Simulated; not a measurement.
## What other settings do to the phonons of ScBr3 (model cell, started as ReO3 type)

Aim: a phonon run on ScBr3 (model cell, started as ReO3 type) at the usual settings, then tests of other inputs against it.

Method: DFT PBE, scalar-relativistic, plane waves, PAW.

The structure was built from a prototype and need not be the compound's stable phase.

## (1) Starting point

Symmetry: Pm-3m, No. 221, cubic system. Conventional cell: a = 5.303 Å, b = 5.303 Å, c = 5.303 Å, α = 90.00°, β = 90.00°, γ = 90.00°. Nearest to Sc lie 6 Br at 2.65 Å. Nearest to Br lie 2 Sc at 2.65 Å. Farther neighbours and most contacts between anions are not listed.

## (2) Zone-centre response

The cell comes from relaxations at this level that are not shown. The zone centre comes first: it holds the modes that light can see, as far as symmetry allows. The response to a homogeneous field gives the Born charges and the dielectric tensor, and its change with displacement the Raman tensors.

input.yaml

```yaml
crystal:
  lattice:
    - [5.3026677819, 0.0, 0.0]
    - [0.0, 5.3026677819, 0.0]
    - [0.0, 0.0, 5.3026677819]
  atoms:
    - { symbol: Sc, position: [0.0, 0.0, 0.0] }
    - { symbol: Br, position: [0.5, 0.0, 0.0] }
    - { symbol: Br, position: [0.0, 0.5, 0.0] }
    - { symbol: Br, position: [0.0, 0.0, 0.5] }
kpoints:
  mp_grid: { grid: [6, 6, 6] }
hamiltonian:
  xc: pbe
scf:
  occupations: { method: fixed }
output:
  eigenvalues: true
phonons:
  method: dfpt
  dielectric: true
  rigid_motions: translations
  raman: true
```

On the command line:

```
$ dft run input.yaml --threads 4 --pin off --max-ram 7168MiB --backend cpu --events-out ev --progress --plain --runs-dir out
```

Numbers of over 12 decimals in the logs are rounded to 6 here.

Log:

```text
Engine: dft, aarch64-unknown-linux-gnu
Pseudopotentials: kind: paw
Pseudopotential: Sc, paw, valence charge 11, recommended cutoff 420 eV (normal), Sc.paw
Pseudopotential: Br, paw, valence charge 7, recommended cutoff 420 eV (normal), Br.paw
Functional definition: PBE
  parameter kappa = 0.804
  parameter beta = 0.066725
  exchange = pbe_x(kappa = kappa, mu = beta*pi^2/3)
  correlation = pbe_c(beta = beta)
Crystal: 4 atoms, lattice volume = 149.102 Å³
Basis set: ecut = 420 eV, 2945 PW (Γ), exchange–correlation on 72×72×72 points (8 copies of the dense FFT grid, shifted against one another)
Bands: 20, of which v1, the nominal top of the filled ones, is band 16 counted from 1 (15 counted from 0)
Symmetry: 48 space group operations
k-points: 80 of 216 (irreducible under 2 space group operations, time reversal used)
Non-local potential: Sc, projectors of the file, l = 0: 3, l = 1: 2, l = 2: 3, l = 3: 1
Non-local potential: Br, projectors of the file, l = 0: 2, l = 1: 2, l = 2: 2
PAW form: soft (Blöchl's): semilocal exchange-correlation on the pseudo side does not see the compensation charge
PAW one-centre angular grid: Sc, 590 points (default); XC on 64 Gauss nodes
PAW one-centre angular grid: Br, 110 points (default); XC on 64 Gauss nodes
Initial density: superposition of atomic densities (neutral atoms: chi_scale 0, normalization atom), corrected by the library's trained network
Initial wavefunctions: pseudopotential atomic-orbital guess
Functional: x = pbe(κ = 0.804, μ = 0.219515), c = pbe(β = 0.066725)
SCF iter   1: F=—  HF=-10491.669177 eV  |F-HF|=—  |Δ(HF+E_count)|=         —  Δρ=1.44e-3  dr2=6.17e-3  ethr=1.77e-3  ⟨swp⟩=4.6  Hψ=7276  notcnv=0  defer=110
preconditioner: auto → Resta (q_TF=auto, 2.111 Å⁻¹)  ε∞=5.0  [insulator: Δε(μ)=1.838 eV  Ē_g=7.482 eV  n_scr=26 (ndim 8)  ℏωp=14.9 eV  f_vac=0.214  ε∞_Penn≈5.0  vacuum switching on, ρ_ref=4.1e-3 e/Å³]
SCF iter   2: F=—  HF=-10491.669258 eV  |F-HF|=—  |Δ(HF+E_count)|=   8.04e-5  Δρ=4.38e-4  dr2=2.21e-4  ethr=1.93e-5  ⟨swp⟩=3.0  Hψ=3304  notcnv=0  defer=153
SCF iter   3: F=—  HF=-10491.669229 eV  |F-HF|=—  |Δ(HF+E_count)|=   2.84e-5  Δρ=2.04e-4  dr2=8.40e-5  ethr=6.91e-7  ⟨swp⟩=2.0  Hψ=3037  notcnv=0  defer=151
SCF iter   4: F=—  HF=-10491.669211 eV  |F-HF|=—  |Δ(HF+E_count)|=   1.86e-5  Δρ=7.17e-5  dr2=1.02e-5  ethr=2.63e-7  ⟨swp⟩=2.7  Hψ=2454  notcnv=0  defer=120
SCF iter   5: F=—  HF=-10491.669213 eV  |F-HF|=—  |Δ(HF+E_count)|=   2.25e-6  Δρ=1.15e-5  dr2=5.21e-7  ethr=3.19e-8  ⟨swp⟩=3.0  Hψ=3122  notcnv=0  defer=1
SCF iter   6: F=—  HF=-10491.669212 eV  |F-HF|=—  |Δ(HF+E_count)|=   1.15e-6  Δρ=2.25e-6  dr2=1.47e-8  ethr=1.63e-9  ⟨swp⟩=2.2  Hψ=2141  notcnv=0
SCF iter   7: F=—  HF=-10491.669212 eV  |F-HF|=—  |Δ(HF+E_count)|=   4.62e-9  Δρ=4.74e-7  dr2=6.89e-10  ethr=4.58e-11  ⟨swp⟩=2.0  Hψ=2261  notcnv=0
SCF iter   8: F=-10491.669212 eV  HF=-10491.669212 eV  |F-HF|=1.82e-11  |Δ(HF+E_count)|=  7.28e-12  Δρ=1.01e-7  dr2=1.89e-11  ethr=1.00e-12  ⟨swp⟩=8.9  Hψ=10335  notcnv=0
SCF 1 converged in 8 iterations: F = -10491.669212 eV  dr2 = 1.89e-11
  greatest PAW one-centre occupation: 0.998 electrons in one spin orbital (limit 2), on the Sc atom at site 0 (counted from 0), in its partial waves of l = 0
DFPT response loops at Γ: preconditioner auto → none (the input reference at scf.mixing.eps_inf says where Resta's filter doesn't serve); β = 0.50; Broyden in place of MSR1
── the response to a field inside a basis, on 8×8×8 k-points: an SCF that follows is theirs, and a resumed run solves both again ──
Bands: 17, of which v1, the nominal top of the filled ones, is band 16 counted from 1 (15 counted from 0)
k-points: 20 of 512
Initial density: handed on by an earlier stage of this run
Initial wavefunctions: pseudopotential atomic-orbital guess (no wavefunctions were taken with the density)
Eigensolver: Dense (20 Hₖ)
SCF iter   1: F=—  HF=-10491.664270 eV  |F-HF|=—  |Δ(HF+E_count)|=         —  Δρ=4.64e-5  dr2=9.07e-7  ethr=1.00e-1
preconditioner: auto → Resta (q_TF=auto, 2.111 Å⁻¹)  ε∞=5.3  [insulator: Δε(μ)=2.013 eV  Ē_g=7.190 eV  n_scr=26 (ndim 8)  ℏωp=14.9 eV  f_vac=0.214  ε∞_Penn≈5.3]
SCF iter   2: F=—  HF=-10491.664273 eV  |F-HF|=—  |Δ(HF+E_count)|=   2.86e-6  Δρ=2.53e-5  dr2=2.56e-7  ethr=2.83e-9
SCF iter   3: F=—  HF=-10491.664274 eV  |F-HF|=—  |Δ(HF+E_count)|=   1.25e-6  Δρ=4.46e-6  dr2=3.96e-8  ethr=8.00e-10
SCF iter   4: F=—  HF=-10491.664274 eV  |F-HF|=—  |Δ(HF+E_count)|=   8.07e-9  Δρ=1.23e-6  dr2=4.93e-9  ethr=1.24e-10
SCF iter   5: F=—  HF=-10491.664274 eV  |F-HF|=—  |Δ(HF+E_count)|=   2.33e-9  Δρ=2.88e-7  dr2=3.71e-10  ethr=1.54e-11
SCF iter   6: F=-10491.664274 eV  HF=-10491.664274 eV  |F-HF|=1.84e-10  |Δ(HF+E_count)|=  2.04e-10  Δρ=8.81e-8  dr2=2.99e-11  ethr=1.16e-12
SCF 1 converged in 6 iterations: F = -10491.664274 eV  dr2 = 2.99e-11
DFPT response loops at Γ: mixed as the last ones told, above
DFPT response loops at Γ: mixed as the last ones told, above
SCF converged after 8 iterations
Free energy (F): -10491.669212 eV
Harris-Foulkes:  -10491.669212 eV  (|F-HF|=1.82e-11)
Internal energy: -10491.669212 eV  (E = F + TS)
E sigma→0 (E₀):  -10491.669212 eV
Fermi energy:    1.064712 eV
--- Per-component energies (eV) ---
  E_band       = -347.575987
  E_kinetic    = 660.556030
  E_local      = -2340.940797  (includes V_loc(G=0)·N_el)
  E_nonlocal   = 290.458784
  E_hartree    = 815.755284
  E_xc         = -898.353567
  E_vxc        = -440.363038  (∫ρ·V_xc dr)
  E_paw        = -7693.988014  (= ΣΔE_a)
  E_vpaw       = -148.797631  (= ΣTr[D̂ρ^β])
  E_aug_tail   = 0.000009  (compensation charges beyond the density's cutoff)
  E_ewald      = -1325.156940
  E_smearing   = -0.000000  (= −TS)
  E_closure    = -0.000000  (closes the sum)
  Σ components = -10491.669212   (vs F -10491.669212, Δ=0.00e0)
--- Band table (eV; the first three rows and the last of 80) ---
  k-point 0: bands = [... 12 lower, 0.2857, 0.5027, 0.5027, 0.5027, 2.9688, 2.9688, 2.9688, 3.6700]
  k-point 1: bands = [... 12 lower, 0.1586, 0.2466, 0.4438, 0.4438, 2.9733, 3.2333, 3.2333, 3.6706]
  k-point 2: bands = [... 12 lower, -0.2159, 0.1707, 0.4247, 0.4247, 2.9823, 3.6719, 3.7102, 3.7102]
  k-point 79: bands = [... 12 lower, -1.4233, 1.0647, 1.0647, 1.0647, 4.2879, 4.2879, 4.2879, 6.5159]
--- Phonons (Γ-DFPT): 3 representative perturbations + reference, on 80 of 216 k-points (Σ response iterations 9) ---
  k mesh reduced under 2 symmetry operations, with k and −k counted as one. Each operation leaves every solved perturbation unchanged. A smaller set is not considered because the run solves the response to a homogeneous field
  ASR residual: 9.656e-5 → 0.000e0 eV/Å²; symmetrization residual: 6.583e-6 eV/Å²
  ASR residual per site (eV/Å²): 8.71e-5 9.66e-5 9.66e-5 9.66e-5
  Γ frequencies (cm⁻¹): 0.00 0.00 0.00 44.54 44.54 44.54 45.22 45.22 45.22 148.70 148.70 148.70
  ε∞ (high-frequency dielectric tensor):
        4.340323     0.000000    -0.000000
        0.000000     4.340323     0.000000
       -0.000000     0.000000     4.340323
  ε⁰ (static dielectric tensor: ions relaxed, cell fixed):
       62.175922     0.000000     0.000000
        0.000000    62.175922     0.000000
        0.000000     0.000000    62.175922
  ε⁰ − ε∞ (ionic part):
       57.835599     0.000000     0.000000
        0.000000    57.835599     0.000000
        0.000000     0.000000    57.835599
  softest optical mode at Γ: 44.54 cm⁻¹; the repairs (sum rule, projections) moved no ω² at Γ by more than (1.00 cm⁻¹)²
  Born effective charges Z* (e; rows j = field, columns β = displacement):
    site 0:
         5.18033    0.00000    0.00000
        -0.00000    5.18033    0.00000
         0.00000   -0.00000    5.18033
    site 1:
        -4.19011   -0.00000    0.00000
        -0.00000   -0.49511    0.00000
         0.00000   -0.00000   -0.49511
    site 2:
        -0.49511    0.00000    0.00000
         0.00000   -4.19011    0.00000
        -0.00000   -0.00000   -0.49511
    site 3:
        -0.49511    0.00000   -0.00000
        -0.00000   -0.49511    0.00000
         0.00000    0.00000   -4.19011
  Z* charge neutrality: 3.709e-4 e pre-enforcement
  solved inside a basis spanned on kpoints, on 8×8×8 k-points: ε∞ is read to err by 1.1e-2, Z* by 1.7e-2 e (field_mesh: kpoints solves on kpoints); Z* is corrected for what the basis lacks
  Raman tensors (in the event stream and the table raman_tensors.tsv): an entry may err by 5.0e-3 Å², one of the second-order susceptibility by 5.4e-19 pm/V (basis, points and sum rule); their sum over the sites missed zero by 4.828e-20 Å² ahead of its enforcement
  optical modes at Γ without the LO–TO term, one row a degenerate level:
      ω (cm⁻¹)  modes    IR ((D/Å)²/amu)  static Raman (Å⁴/amu)  depolarisation
         44.54      3             0.0000                 0.0000               —
         45.22      3            21.5279                 0.0000               —
        148.70      3            35.4200                 0.0000               —
  optical modes at Γ + LO–TO along q̂ = [1.0000, 0.0000, 0.0000]:
      ω (cm⁻¹)  modes    IR ((D/Å)²/amu)  static Raman (Å⁴/amu)  depolarisation
         44.54      3             0.0000                 0.0000               —
         45.22      2            14.3519                 0.0000               —
         90.86      1             0.3719                 0.0000               —
        148.70      2            23.6133                 0.0000               —
        280.11      1            18.6107                 0.0000               —
  optical modes at Γ + LO–TO along q̂ = [0.0000, 1.0000, 0.0000]:
      ω (cm⁻¹)  modes    IR ((D/Å)²/amu)  static Raman (Å⁴/amu)  depolarisation
         44.54      3             0.0000                 0.0000               —
         45.22      2            14.3519                 0.0000               —
         90.86      1             0.3719                 0.0000               —
        148.70      2            23.6133                 0.0000               —
        280.11      1            18.6107                 0.0000               —
  optical modes at Γ + LO–TO along q̂ = [0.0000, 0.0000, 1.0000]:
      ω (cm⁻¹)  modes    IR ((D/Å)²/amu)  static Raman (Å⁴/amu)  depolarisation
         44.54      3             0.0000                 0.0000               —
         45.22      2            14.3519                 0.0000               —
         90.86      1             0.3719                 0.0000               —
        148.70      2            23.6133                 0.0000               —
        280.11      1            18.6107                 0.0000               —
```

Elapsed: 2 min, on 4 threads of Arm Neoverse V2, shared host; peak memory 1.4 GiB; 7.8 min of CPU time.

This step gave:

```yaml
gap_on_the_k_mesh: 1.904 eV
volume_per_atom: 37.28 Å³
sum_rule_residual_before_enforcement: 9.66e-5 eV/Å²
miss_of_the_charge_sum_rule: 3.71e-4 e
estimated_error_of_the_dielectric_tensor: 0.01142
estimated_error_of_the_born_charges: 0.01702 e
point_group: m-3m
highest_optical_mode_at_the_zone_centre_no_lo_to_term: 148.7 cm⁻¹
lowest_optical_zone_centre_mode: 44.54 cm⁻¹
mean_high_frequency_dielectric_constant: 4.340
largest_born_charge_third_of_the_trace: 5.180 e
mean_static_dielectric_constant: 62.18
top_of_the_zone_centre_spectrum_with_the_field: 280.1 cm⁻¹
```

Without the LO-TO term. Patterns of degenerate modes are one choice out of their space. Modes at Γ, with each element's share of the kinetic energy:

| mode | frequency (cm⁻¹) | symmetry | Sc % | Br % |
| --- | --- | --- | --- | --- |
| 1 | 0.0 | acoustic | 16 | 84 |
| 2 | 0.0 | acoustic | 16 | 84 |
| 3 | 0.0 | acoustic | 16 | 84 |
| 4 | 44.5 | T2u | 0 | 100 |
| 5 | 44.5 | T2u | 0 | 100 |
| 6 | 44.5 | T2u | 0 | 100 |
| 7 | 45.2 | T1u | 63 | 37 |
| 8 | 45.2 | T1u | 63 | 37 |
| 9 | 45.2 | T1u | 63 | 37 |
| 10 | 148.7 | T1u | 21 | 79 |
| 11 | 148.7 | T1u | 21 | 79 |
| 12 | 148.7 | T1u | 21 | 79 |

Displacements in mode 6 (44.5 cm⁻¹), the largest set to 1:
```
Sc1  0.00  0.00  0.00
Br2  0.00 -1.00 -0.02
Br3 -0.10  0.00  0.02
Br4  0.10  1.00  0.00
```

Displacements in mode 9 (45.2 cm⁻¹), the largest set to 1:
```
Sc1  1.00 -0.31 -0.55
Br2  0.20  0.12  0.21
Br3 -0.38 -0.06  0.21
Br4 -0.38  0.12 -0.11
```

Before it was imposed, the acoustic sum rule was missed by 9.7e-5 eV/Å² and the charge sum rule by 3.7e-4 e. Small misses are needed for a sound result but don't prove that mesh and cutoff are converged. The lowest optical mode is real, 44.5 cm⁻¹.

## (3) Phonons on a q mesh

Stability and thermal properties need the whole zone. Linear response on a 2×2×2 q mesh gives force constants as far as a supercell of that size would, and the tensors from the zone-centre run are typed in so that the long-range dipole term is interpolated apart.

input.yaml, the sections that differ from step 2:

```yaml
phonons:
  method: dfpt
  qmesh: [2, 2, 2]
  temperatures: { t_max: 1000, t_step: 50 }
  qpath:
    path:
      - [[0.0, 0.0, 0.0], [0.0, 0.5, 0.0], [0.5, 0.5, 0.0], [0.0, 0.0, 0.0], [0.5, 0.5, 0.5], [0.0, 0.5, 0.0]]
      - [[0.5, 0.5, 0.5], [0.5, 0.5, 0.0]]
    npoints: 10
  non_analytic_term:
    high_frequency_dielectric_tensor: [[4.3403, 0.0, 0.0], [0.0, 4.3403, 0.0], [0.0, 0.0, 4.3403]]
    born_effective_charges:
      - { species: Sc, tensor: [[5.1803, 0.0, 0.0], [0.0, 5.1803, 0.0], [0.0, 0.0, 5.1803]] }
      - { species: Br, tensor: [[-4.1901, 0.0, 0.0], [0.0, -0.4951, 0.0], [0.0, 0.0, -0.4951]] }
      - { species: Br, tensor: [[-0.4951, 0.0, 0.0], [0.0, -4.1901, 0.0], [0.0, 0.0, -0.4951]] }
      - { species: Br, tensor: [[-0.4951, 0.0, 0.0], [0.0, -0.4951, 0.0], [0.0, 0.0, -4.1901]] }
    source: "zone-centre run at this cell"
# crystal, kpoints, hamiltonian, scf, output: as in step 2
```

Log:

```text
[...]
Crystal: 4 atoms, lattice volume = 149.102 Å³
Basis set: ecut = 420 eV, 2945 PW (Γ), exchange–correlation on 72×72×72 points (8 copies of the dense FFT grid, shifted against one another)
Bands: 20, of which v1, the nominal top of the filled ones, is band 16 counted from 1 (15 counted from 0)
Symmetry: 48 space group operations
k-points: 20 of 216
[...]
SCF iter   1: F=—  HF=-10491.669148 eV  |F-HF|=—  |Δ(HF+E_count)|=         —  Δρ=1.44e-3  dr2=6.16e-3  ethr=1.77e-3  ⟨swp⟩=4.7  Hψ=1821  notcnv=0  defer=24
[...]
SCF iter   9: F=-10491.669212 eV  HF=-10491.669212 eV  |F-HF|=7.28e-12  |Δ(HF+E_count)|=  1.46e-11  Δρ=2.26e-8  dr2=1.01e-12  ethr=1.00e-12  ⟨swp⟩=8.0  Hψ=2283  notcnv=0
SCF 1 converged in 9 iterations: F = -10491.669212 eV  dr2 = 1.01e-12
[...]
NSCF: frozen V_eff on 20 k-points
[...]
DFPT response loops at q = (0, 0, 0) (fractional): preconditioner auto → none (the input reference at scf.mixing.eps_inf says where Resta's filter doesn't serve); β = 0.50; Broyden in place of MSR1
[...]
SCF converged after 9 iterations
Free energy (F): -10491.669212 eV
[...]
Internal energy: -10491.669212 eV  (E = F + TS)
E sigma→0 (E₀):  -10491.669212 eV
Fermi energy:    1.064710 eV
[...]
--- Band table (eV; the first three rows and the last of 20) ---
  k-point 0: bands = [... 12 lower, 0.2857, 0.5027, 0.5027, 0.5027, 2.9688, 2.9688, 2.9688, 3.6700]
  k-point 1: bands = [... 12 lower, 0.1586, 0.2466, 0.4438, 0.4438, 2.9733, 3.2333, 3.2333, 3.6706]
  k-point 2: bands = [... 12 lower, -0.2159, 0.1707, 0.4247, 0.4247, 2.9823, 3.6719, 3.7102, 3.7102]
  k-point 19: bands = [... 12 lower, -1.4233, 1.0647, 1.0647, 1.0647, 4.2879, 4.2879, 4.2879, 6.5159]
--- Phonons (Γ-DFPT): 3 representative perturbations + reference (Σ response iterations 9) ---
  ASR residual: 5.752e-5 → 0.000e0 eV/Å²; symmetrization residual: 6.879e-6 eV/Å²
  ASR residual per site (eV/Å²): 5.75e-5 4.06e-5 4.06e-5 4.06e-5
[...]
--- Phonons (arbitrary-q DFPT): 4 irreducible q on the 2×2×2 mesh ---
  q = [0.0000, 0.0000, 0.0000] (star 1, of the zone-centre solve; hermiticity 3.12e-6, symmetrization 5.19e-13): -0.00 -0.00 0.00 44.54 44.54 44.54 45.22 45.22 45.22 148.70 148.70 148.70
  q = [0.0000, 0.0000, -0.5000] (star 3, 7 solved perturbations in 400 linear systems a pass and spin channel, the states on 64 of 216 k-point pairs; hermiticity 1.13e-6, symmetrization 1.04e-7): 31.33 31.33 47.26 54.42 54.42 55.45 55.45 58.94 145.99 145.99 187.54 236.64
[...]
sum rule: each row above includes the acoustic sum rule's correction from the zone centre's row sums; it moved no ω² by more than (0.59 cm⁻¹)²
  mesh force constants: q→R imaginary residual 2.16e-40; ASR residual 5.752e-5 → 0.000e0 eV/Å²; symmetrization residual 8.882e-15 eV/Å²
  interpolated dispersion: 63 rows × 12 modes
  density of states and harmonic sums: on the 12×12×12 q-mesh, interpolated from the force constants of a 2×2×2 supercell (with the dipole–dipole term of supplied tensors)
  largest difference from the sums on the solved wave vectors: F 1.49e-1 eV, S 2.01e-4 and C_V 5.12e-5 eV/K
  zero-point energy: 0.076147 eV/cell   skipped modes (ω ≤ 0): 58, of them read as no rigid motion or as one in doubt: 55 (5.278e-1 modes/cell left out, lowest -33.23 cm⁻¹)   left out of the sums: 4.41e-2 of the cell's modes: C_V's classical limit lies that fraction below 3 k_B per atom; for a crystal, a wire or a layer, F and S can be off by more, and a phonons.interpolated_qmesh denser along its periods is the remedy for the sampling
```

Wall time 69 s (4 threads); peak memory 0.82 GiB.

This step gave:

| Quantity | Value |
| --- | --- |
| sum-rule residual before enforcement | 5.75e-5 eV/Å² |
| lowest frequency on the path | -33.23 cm⁻¹ |
| highest frequency on the path or at a solved wavevector | 280.1 cm⁻¹ |
| lowest mode on the q mesh (acoustic modes at Γ apart) | -33.23 cm⁻¹ |

Frequencies (cm⁻¹) solved at each irreducible wavevector; negative means imaginary. Frequencies by wavevector, by row:

```csv
q in reciprocal lattice units,star,mode 1,mode 2,mode 3,mode 4,mode 10,mode 11,mode 12
0 0 0,1,0,0,0,44.5,148.7,148.7,148.7
0 0 -0.5,3,31.3,31.3,47.3,54.4,146,187.5,236.6
0 -0.5 -0.5,3,-33.2,53.5,53.5,55.3,200.5,239.7,239.7
-0.5 -0.5 -0.5,1,-33.2,-33.2,-33.2,81.8,244.8,244.8,244.8
```

Symmetry leaves 4 wavevectors to solve. The lowest mode among them, the acoustic zeros apart, lies at q = (0, -0.5, -0.5) and is imaginary, 33.2i cm⁻¹, so the energy falls along it.

[end of part 1 of 3]

[Logs are printed without paths, hosts, clocks, repeated set-up lines and the standing remarks that a program may print on its own settings, such as how far it seeks lower states.]

[Hosts, paths, dates, database ids (printed as entryN), source tags and the programs' standing remarks are cut or masked in the printed files.]
